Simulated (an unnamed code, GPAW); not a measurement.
# 1T-PtSeTe under Ga2SeTe, AA': converging a work function, part 2 of 2

Aim: the settings at which the work function of 1T-PtSeTe under Ga2SeTe, AA' stops moving. Where a layer proves gapped, the work function hangs on where the smearing puts the Fermi level, and the band edges take its place.

GPAW 26.7.0 and the unnamed code; unnamed-code plane waves; layer without images along its normal, relaxation of atoms and in-plane cell, with D3(BJ) dispersion (the session's first sound run).

So far, upper work function (eV): step 3 (plane waves, PBE) 4.94; step 6 (cutoff 700 eV) 4.94; step 9 (k mesh 14×14) 4.95.

## Step 10: Scheme Methfessel-Paxton of order 0 (Gaussian), smearing 0.1

Smearing changes the occupations near the Fermi level, and with them the level itself. Smearing helps the SCF of a metal converge, but it blurs occupations at band edges near the Fermi level.

run.py

```python
import json
import numpy as np
from ase import Atoms
from gpaw import GPAW, PW

slab = Atoms(
    ['Te', 'Pt', 'Se', 'Te', 'Ga', 'Ga', 'Se'],
    positions=[
        [1.94504, 1.12297, 7.00000],
        [0.00000, -0.00000, 8.40468],
        [-0.00000, 2.24594, 9.68241],
        [0.00000, -0.00000, 12.68595],
        [-0.00000, 2.24594, 14.05673],
        [-0.00000, 2.24594, 16.49982],
        [0.00000, -0.00000, 17.62524]],
    cell=[[3.89008, -0.0, 0.0], [-1.94504, 3.36891, 0.0], [0.0, 0.0, 24.6252]],
    pbc=[True, True, False])

slab.calc = GPAW(mode=PW(400), xc='PBE', kpts={'size': (9, 9, 1), 'gamma': True},
                 occupations={'name': 'methfessel-paxton', 'width': 0.1}, nbands='140%',
                 convergence={'density': 1e-05}, maxiter=200,
                 poissonsolver={'dipolelayer': 'xy'},
                 symmetry={'tolerance': 1e-3}, txt='slab.txt')
result = {}
energy = slab.get_potential_energy()
fermi = slab.calc.get_fermi_level()
v = slab.calc.get_electrostatic_potential().mean((0, 1)) - fermi
n = slab.calc.get_pseudo_density().mean((0, 1))
L = slab.cell[2, 2]
z = np.arange(len(v)) * L / len(v)
low, high = slab.positions[:, 2].min(), slab.positions[:, 2].max()
below, above = np.interp([low - 4.8, high + 4.8], z, v)
slopes = [np.interp(x, z, np.gradient(v, z)) for x in (low - 4.8, high + 4.8)]
eps = np.array([[slab.calc.get_eigenvalues(k, s) for k in range(len(slab.calc.get_ibz_k_points()))]
                for s in range(slab.calc.get_number_of_spins())]) - fermi
top, bottom = eps[eps < 0].max(), eps[eps > 0].min()
dipole = slab.get_dipole_moment()[2]
print(f'energy {energy:.4f} eV, Fermi level {fermi:.4f} eV, dipole {dipole:.5f} e A')
print(f'potential 4.8 A off the faces, from the Fermi level: lower {below:.4f} eV, upper {above:.4f} eV')
print(f'slope of the potential there: lower {slopes[0]:.5f}, upper {slopes[1]:.5f} eV/A')
print(f'nearest levels on the mesh: {top:.4f} and {bottom:.4f} eV')
print('magnetic moment', round(slab.get_magnetic_moment(), 3))
result.update(energy=energy, fermi=fermi, dipole=dipole, below=below, above=above, slopes=slopes, edges=[top, bottom],
              z=z.tolist(), v=v.tolist(), n=n.tolist(), positions=slab.positions.tolist(),
              forces=slab.get_forces(apply_constraint=False).tolist(), moments=slab.get_magnetic_moments().tolist())
json.dump(result, open('result.json', 'w'))
```

Run with:

```sh
$ OMP_NUM_THREADS=1 OPENBLAS_NUM_THREADS=1 python run.py
```

Numbers from this step:

* dipole along the normal: -0.05948 e·Å
* levels nearest the Fermi level on the mesh: -0.2348, 0.2123 eV from the Fermi level
* upper work function: 4.953 eV
* lower work function: 4.143 eV
* upper ionisation energy: 5.188 eV

The highest filled level lies 0.235 eV under the Fermi level, so the ionisation energy from the upper face is 4.953 + 0.235 = 5.188 eV, against 5.185 eV in the base run.

## Step 11: Result by level

Results by setting:

```csv
no.,run,upper ionisation energy (eV)
1,pw,5.185
2,cutoff 700,5.184
3,k mesh 14×14,5.175
4,"scheme Methfessel-Paxton of order 0 (Gaussian), smearing 0.1",5.188
```

## Step 12: Without the dipole layer

The dipole layer is taken out and the cell repeats along the normal.

Edit run.py of step 10 so:

```diff
@@ -16,8 +16,7 @@
     cell=[[3.89008, -0.0, 0.0], [-1.94504, 3.36891, 0.0], [0.0, 0.0, 24.6252]],
-    pbc=[True, True, False])
+    pbc=[True, True, True])
 
 slab.calc = GPAW(mode=PW(400), xc='PBE', kpts={'size': (9, 9, 1), 'gamma': True},
-                 occupations={'name': 'methfessel-paxton', 'width': 0.1}, nbands='140%',
+                 occupations={'name': 'fermi-dirac', 'width': 0.05}, nbands='140%',
                  convergence={'density': 1e-05}, maxiter=200,
-                 poissonsolver={'dipolelayer': 'xy'},
                  symmetry={'tolerance': 1e-3}, txt='slab.txt')
```

The run finished. A setting was moved off its sound value on purpose, so it serves as a test and not as the result.

The fault put into the input: no dipole layer on a slab with a dipole, so the vacuum potential tilts and no work function is defined (dipole = false and pbc_z = true).

The two runs compared:

```csv
quantity,this run,sound run,difference
dipole along the normal (e·Å),-0.11882,-0.059080,-0.0597
```

The two runs differ clearly in the dipole along the normal: -0.119 e·Å against -0.0591 e·Å.

## Step 13: Side by side

Results are gathered.

This step: comparison of work functions, dipole (GPAW 26.7.0).

Ladder, by row:

```csv
step,code,"work function, upper (eV)","work function, lower (eV)",dipole (e Å)
pw,GPAW,4.944,4.14,-0.05908
ecut200,GPAW,4.947,4.111,-0.06057
ecut300,GPAW,4.945,4.133,-0.05992
ecut700,GPAW,4.942,4.141,-0.05888
k3,GPAW,5.095,4.011,-0.07925
k5,GPAW,4.89,4.194,-0.05123
k14,GPAW,4.954,4.147,-0.0593
smear,GPAW,4.953,4.143,-0.05948
nodip,GPAW,-,-,-0.1188
```

## Step 14: Summary of results

```json
{
 "work function, upper and lower face (Fermi level placed in the gap by the smearing)": "4.944 and 4.140 eV",
 "ionisation energy from the upper face (highest filled level on the mesh)": "5.19 eV",
 "electron affinity from the upper face (lowest empty Kohn-Sham level on the mesh)": "4.74 eV",
 "dipole along the normal": "-0.0591 e Å"
}
```

What this shows: With plane waves and PBE the ionisation energy from the upper face is 5.19 eV and the Kohn-Sham electron affinity 4.74 eV. The two faces differ by 0.80 eV, the step that the slab's dipole makes (e p/(ε0 A) gives 0.82 eV), so the dipole layer is needed. The levels nearest the Fermi level on the mesh lie 0.449 eV apart, so the slab is gapped there: the smearing puts the Fermi level inside the gap, and from either face the ionisation energy is the work function plus 0.24 eV. Both are Kohn-Sham levels on the mesh, and semilocal gaps are too small, so the affinity tends to come out too large and the ionisation energy too small. Work functions of a gapped slab move with the place of the Fermi level in the gap; over the runs without a planted fault the highest filled level on the mesh lies 5.18 (k14) to 5.32 eV (k3) under the upper vacuum level. The layers' spacing was relaxed with a D3(BJ) dispersion term, which the later single points do not need. With elements this heavy, spin-orbit coupling can move band edges by tenths of an eV. The two layers were forced onto one 1×1 cell, so each is strained from its own lattice constant, in some pairs by much; the numbers describe this forced stack. The layer's cell and atoms come from the relaxation; spin-orbit coupling and temperature are left out.

[Logs are printed without paths, hosts, clocks, repeated set-up lines and the standing remarks that a program may print on its own settings, such as how far it seeks lower states.]

[Hosts, paths, dates, database ids (printed as entryN), source tags and the programs' standing remarks are cut or masked in the printed files.]
